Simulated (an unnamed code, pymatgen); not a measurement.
# LuBeB: calculated diffraction lines

Space group P4_2/mmc (no. 131), a = 3.6646 Å, c = 6.8862 Å.

```
site  atom    x    y    z
  2e    Lu    0    0  1/4
  2c     B    0  1/2    0
  2b    Be  1/2  1/2  1/2
```

The structure is made up (other elements in a known structure type) and was relaxed with DFT (PBE) in that symmetry; it need not be stable.

Give the powder pattern for neutrons of λ = 1.494 Å (absorption by B left out), 2θ from 5° to 70° (lines of intensity 1 or more; no thermal factor).

```csv
2θ (°),d (Å),I,hkl
25.061,3.4431,7.1,002
26.701,3.2351,20.4,101
33.509,2.5913,22.2,110
34.638,2.5093,100.0,102
42.298,2.0704,6.9,112
45.164,1.9453,7.8,103
48.118,1.8323,51.0,200
51.432,1.7215,22.8,004
55.009,1.6175,6.9,202
55.878,1.5943,10.9,211
60.636,1.4798,76.9,212
62.791,1.4339,15.3,114
68.119,1.3338,8.1,213
```

The strongest lines are 102 at 34.64°, 212 at 60.64° and 200 at 48.12°. Calculated with pymatgen: kinematic powder neutron diffraction, constant wavelength, bound coherent scattering lengths of natural elements, Lorentz factor 1/(sin² θ cos θ), nuclear scattering alone.

Intensity goes as |F|² × multiplicity × Lorentz factor, with F = Σ b exp(−B s²) × Σ exp 2πi(hx + ky + lz) over the elements, s = sin θ/λ (b in fm):

| hkl | s (Å⁻¹) | Lu: b·T × phase sum | B: b·T × phase sum | Be: b·T × phase sum | abs F | m | L | I |
| --- | --- | --- | --- | --- | --- | --- | --- | --- |
| 102 | 0.199 | 7.21 × (-2.00) | 5.30 × (0.00) | 7.79 × (-2.00) | 30.0 | 8 | 11.8 | 100.0 |
| 004 | 0.290 | 7.21 × (2.00) | 5.30 × (2.00) | 7.79 × (2.00) | 40.6 | 2 | 5.9 | 22.8 |
| 112 | 0.241 | 7.21 × (-2.00) | 5.30 × (-2.00) | 7.79 × (2.00) | 9.4 | 8 | 8.2 | 6.9 |

For 102, |F| is 74 % of what all atoms in phase would give; for 112 it is 23 %.

Run times and hardware (LuBeB), all on 4 threads of Arm Neoverse V1, shared host:

| program | run | level | atoms | k-mesh | cutoff | wall time |
| --- | --- | --- | --- | --- | --- | --- |
| pymatgen | neutron powder pattern | – | – | – | – | 1.2 s |
| unnamed code | cell relaxation | PBE | 6 | 8×8×4 | 420 eV | 22 s |

[Logs are printed without paths, hosts, clocks, repeated set-up lines and the standing remarks that a program may print on its own settings, such as how far it seeks lower states.]

[A formula made up here can match a known compound.]
